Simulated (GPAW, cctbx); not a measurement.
## Cs2MnCuCl6: deformation density and structure factors from DFT

Aim: compute the bonding part of the density of Cs2MnCuCl6, find which reflections carry it, and see how it biases an ordinary refinement.

The start was made by putting kin elements into a known structure type; the compound need not exist, or be stable, in this form. All numbers below are calculated.

**1. Find the equilibrium geometry**

The density hangs on the geometry, so cell and atoms are relaxed first, with the symmetry held. The cutoff is set higher than for the density because stress converges slowly with plane waves.

Settings: GPAW 26.7.0, PBE, 570 eV, 3×3×3 k-points, Fermi–Dirac width 0.05 eV, spin-polarised, BFGS to 0.03 eV/Å.

```text
cell
1.0
     0.000000000    5.016500000    5.016500000
     5.016500000    0.000000000    5.016500000
     5.016500000    5.016500000    0.000000000
Cs Cu Mn Cl
2 1 1 6
Direct
0.250000000 0.250000000 0.250000000
0.750000000 0.750000000 0.750000000
0.500000000 0.500000000 0.500000000
0.000000000 0.000000000 0.000000000
0.760200000 0.760200000 0.239800000
0.760200000 0.239800000 0.760200000
0.239800000 0.760200000 0.239800000
0.239800000 0.760200000 0.760200000
0.239800000 0.239800000 0.760200000
0.760200000 0.239800000 0.239800000
```

```console
$ OMP_NUM_THREADS=1 mpirun -n 4 gpaw python run.py > gpaw.log
```

```text
BFGS:    0      -38.825858        0.496971
BFGS:    1      -38.847639        0.438151
BFGS:    2      -38.931061        0.063338
BFGS:    3      -38.932457        0.052513
BFGS:    4      -38.932606        0.049556
BFGS:    5      -38.933347        0.036757
BFGS:    6      -38.935018        0.034006
BFGS:    7      -38.936276        0.024887
cell  7.1346 7.1346 7.1346  60.00 60.00 60.00
volume 256.801 A^3, largest force 0.025 eV/A, largest stress 0.01 GPa
```

After 7 steps the volume has changed by +1.7 % and the energy by -0.110 eV; the largest stress left is 0.01 GPa. It took 3.2 min on 4 cores of Intel(R) Xeon(R) Platinum 8488C (Sapphire Rapids) (shared host), peak memory 1.9 GiB.

Relaxed structure: Fm-3m (no. 225), a = 10.0899 Å, b = 10.0899 Å, c = 10.0899 Å, α = 90.00°, β = 90.00°, γ = 90.00°.

| atom | mult. | x | y | z |
| --- | --- | --- | --- | --- |
| Cs1 | 8 | 1/4 | 3/4 | 3/4 |
| Cu1 | 4 | 1/2 | 0 | 0 |
| Mn1 | 4 | 0 | 0 | 0 |
| Cl1 | 24 | 0 | 0 | 0.7534 |

**2. Density and charge transfer**

X-rays see the whole electron density, so the PAW density is rebuilt with its core regions. Subtracting spherical free atoms from the same code cancels the cores and leaves the deformation density Δρ, the part due to bonding.

Settings: PBE, 450 eV, 3×3×3 k-points, Fermi–Dirac width 0.05 eV, spin-polarised; primitive cell of 10 atoms.

```console
$ OMP_NUM_THREADS=1 mpirun -n 4 gpaw python run.py > gpaw.log
```

```text
|iter:   1|       0s |  -41.620416 | +0.04 |       |  +4.0127|
|iter:   2|       1s |  -40.593614 | -0.66 | -0.91 |  +3.9206|
|iter:   3|       3s |  -39.720666 | -1.87 | -1.24 |  +3.9259|
...
|iter:  15|      19s |  -38.771440c| -6.59 | -3.77 |  +4.0009|
|iter:  16|      21s |  -38.771442c| -7.06 | -4.10c|  +4.0001|
|iter:  17|      22s |  -38.771442c| -7.49c| -4.86c|  +4.0000|
```

```text
grid (70, 70, 70)  electrons 266.000  moved by bonding 1.591 e
deformation density beyond 0.5 A of the nuclei: max 0.093, min -0.229 e/A^3
atom        x       y       z   Voronoi charge  moment
Cs1    0.2500  0.2500  0.2500      0.129       0.00
Cs2    0.7500  0.7500  0.7500      0.129       0.00
Cu3    0.5000  0.5000  0.5000      0.365      -0.27
Mn4    0.0000  0.0000  0.0000      0.303       3.96
Cl5    0.7534  0.7534  0.2466     -0.154      -0.00
Cl6    0.7534  0.2466  0.7534     -0.154      -0.00
Cl7    0.2466  0.7534  0.2466     -0.154      -0.00
Cl8    0.2466  0.7534  0.7534     -0.154      -0.00
Cl9    0.2466  0.2466  0.7534     -0.154      -0.00
Cl10   0.7534  0.2466  0.2466     -0.154      -0.00
mean inner potential of superposed free atoms 13.662 V
total magnetic moment 4.000 muB
```

Deformation density in a plane through the shortest contact of the Mn atom at the origin, in 0.01 e/Å³ (clipped at ±99); x from -1.6 to 4.1 Å, y from 2.4 down to -2.4 Å:

```text
  0   2   5   3   .   .   5   3   1  -1  -1  -1  -1   0   1   4
  0   1   3   0  -7  -5   3   2   0  -1  -1  -1  -1   0   0   2
 -1   0   1   3   4   4   2   0  -1   0   0   0   0   0   0   1
  0  -1  -1   1   3   2  -1  -1  -1   0   1   2   1   0   0   0
  1  -1  -4  -5  -2  -4  -5  -2   1   2   4   5   3   1   0  -2
  4   2  -4   3   .   7  -3  -1   3   1  -1   .  -2   1   2  -2
  5   4  -2  -1   .   .   0   1   5  -2   .   .  -8   0   2  -3
  4   2  -4   3   .   7  -4  -1   3   1  -1   .  -2   1   2  -2
  1  -1  -4  -5  -2  -4  -5  -2   1   2   4   5   3   1   0  -2
  0  -1  -1   1   3   2  -1  -1  -1   0   1   2   1   0   0   0
 -1   0   1   3   4   4   2   0  -1   0   0   0   0   0   0   1
  0   1   3   0  -7  -5   3   2   0  -1  -1  -1  -1   0   0   2
  0   2   5   3   .   .   5   3   1  -1  -1  -1  -1   0   1   4
```

Atoms in or within 0.15 Å of the plane: Mn (0.0, 0.0), Cl (2.5, 0.0) Å. Dots mark points within about 0.45 Å of a nucleus; large values next to them are atomic features.

Cl gains most (-0.15 e) and Cu loses most (+0.36 e); Cl is the most electronegative element, but the order of the others doesn't follow electronegativity. Such charges fall far short of formal ones, since overlapping free atoms already put density on their neighbours. Along the shortest contact from the Mn atom at the map's origin, Mn–Cl at 2.49 Å, Δρ is +0.04 e/Å³ at the midpoint and highest, +0.05, 1.43 Å from Mn (points within 0.5 Å of a nucleus left out): little piles up between the atoms. At the midpoints of other shortest contacts it is +0.02 (Cu–Cl, 2.56 Å) e/Å³. Point values carry grid noise of about 0.01 e/Å³. The cell's moment is 4.00 μB; the largest inside an atomic sphere is 3.96 μB. The run needed 17 iterations, 33 s.

**3. From the density to structure factors**

The Fourier components of Δρ, added to those of the free atoms, give the static X-ray structure factors; the Mott–Bethe relation turns them into the Fourier components V of the potential that fast electrons feel.

```text
static structure factors of the conventional cell: F in electrons, V (Mott-Bethe) in volts
   h  k  l      d  |F| table  |F| free   |F| DFT   change   |V| free  |V| DFT  change %
   1  1  1  5.8254     9.536     9.280     8.833   -0.448     0.310    0.242    -21.9
   0  2  0  5.0449    83.957    84.410    84.739    0.329     0.393    0.356     -9.5
   0  2  2  3.5673   459.838   459.591   457.482   -2.109     3.444    3.564      3.5
   1  3  1  3.0422    20.633    20.355    19.785   -0.570     0.059    0.036    -39.6
   2  2  2  2.9127   497.072   498.108   501.408    3.299     5.054    4.929     -2.5
   0  4  0  2.5225   811.530   811.188   812.425    1.237     7.164    7.128     -0.5
   1  3  3  2.3148    27.777    27.528    27.183   -0.345     0.073    0.082     11.2
   0  4  2  2.2562    84.918    86.034    85.779   -0.255     0.053    0.059     10.9
   2  4  2  2.0596   400.734   399.802   400.131    0.329     2.270    2.264     -0.3
   3  3  3  1.9418    33.346    33.093    32.931   -0.163     0.155    0.157      1.8
   1  5  1  1.9418     4.612     4.301     3.536   -0.764     0.147    0.134     -8.8
   0  4  4  1.7837   698.016   697.848   696.942   -0.905     5.184    5.196      0.2
   1  5  3  1.7055    11.452    11.159    10.774   -0.385     0.051    0.046     -9.9
   2  4  4  1.6816    84.380    85.269    85.387    0.119     0.046    0.044     -3.3
```

The largest X-ray change is +3.30 e on 222, 0.7 % of |F|. For electrons V goes as (Z − F)/g², so a change of F counts against Z − F, which is small at low angle and wherever the atoms' terms cancel: |V| of 111 moves by -21.9 % (0.31 to 0.24 V) against -4.8 % in |F|. The tabulated Hartree–Fock atoms differ from the free DFT atoms by up to 1.12 e, so the choice of reference atom matters too.

**4. The functional ladder**

The same geometry is run with other functionals, to see whether the bonding signal is larger than the spread between approximations. Free atoms are LDA for LDA and PBE otherwise; meta-GGAs and hybrids keep PBE cores. Any other changed setting is in the row's label.

```csv
run,ΔF 222 (e),ΔF 022 (e),ΔF 040 (e),q(Cl) (e),moved (e),time
PBE,+3.299,-2.109,+1.237,-0.154,1.591,33 s
LDA,+2.728,-1.967,+0.757,-0.140,1.401,29 s
SCAN,+3.495,-2.419,+1.400,-0.180,1.821,50 s
```

At the base's settings ΔF(222) spans +2.728 to +3.495 e, a spread of 23 % of the PBE value; over the three listed reflections the spread is at most 52 %, so the sign holds and the size hangs on the functional. Times are from shared hosts.

**5. Refining ordinary atoms against data with bonding**

Routine crystallography fits spherical atoms. To see the bias, intensities are simulated from tabulated atoms plus the DFT change ΔF, so that bonding alone can misfit (11790 reflections of the full sphere, merged to the counts below, to 0.45 Å, 1.5 % proportional noise plus counting noise, assumed isotropic U as listed, Δρ smeared by the mean U) and refined with cctbx over different ranges.

```
                    range  data      R1  GooF  U Cs1 (true 0.0082)  U Cu1 (true 0.0104)  U Mn1 (true 0.0109)  U Cl1 (true 0.0124)  largest shift (Å)  Δρ max, min (e/Å³)
                 all data   350  0.0038  1.00               0.0082               0.0104               0.0109               0.0124             0.0001         0.15, -0.30
 low resolution, d > 0.84    71  0.0029  1.09               0.0082               0.0103               0.0109               0.0124             0.0001         0.06, -0.09
     high order, d < 0.75   255  0.0045  0.99               0.0082               0.0104               0.0109               0.0124             0.0001         0.22, -0.27
occupancies free, d > 0.7   110  0.0029  1.01               0.0082               0.0102               0.0109               0.0122             0.0001         0.08, -0.11
```

With all data GooF is 1.00, so at this noise the bonding hardly shows; the top residual peak, near noise level, lies 0.00 Å from Mn and 2.49 Å from Cl, on the atom. No U is off by more than 3 s.u. at low resolution. With Cs1 held at 1 and the scale free, the other occupancies refine to Cu1 0.997(0.001), Mn1 1.000(0.002) and Cl1 0.997(0.002), on sites that are all full: they absorb part of the misfit, and only ratios to the fixed site mean anything.

**6. Answer**

Bonding moves 1.59 e in the primitive cell of Cs2MnCuCl6 and changes the structure factors of the conventional cell in the table above by at most 3.30 e (222, 0.7 %), and among reflections above 2 % of the strongest by up to 2.8 % (131). The shortest bond, Mn–Cl, has Δρ = +0.04 e/Å³ at its midpoint. At the base's settings ΔF(222) spans +2.728 to +3.495 e, a spread of 23 % of the PBE value; over the three listed reflections the spread is at most 52 %, so the sign holds and the size hangs on the functional. With all data GooF is 1.00, so at this noise the bonding hardly shows. Limits: static density, frozen cores, no spin–orbit coupling; a ferromagnetic start is the only order tried, and the real ground state may be antiferromagnetic or insulating; no Hubbard U on Cu and Mn.

[Outputs are excerpts: Python notices, other lines and further rows are left out; steps that failed or that the build refused (PBEsol, TPSS) are not shown.]

[Logs are printed without paths, hosts, clocks, repeated set-up lines and the standing remarks that a program may print on its own settings, such as how far it seeks lower states.]
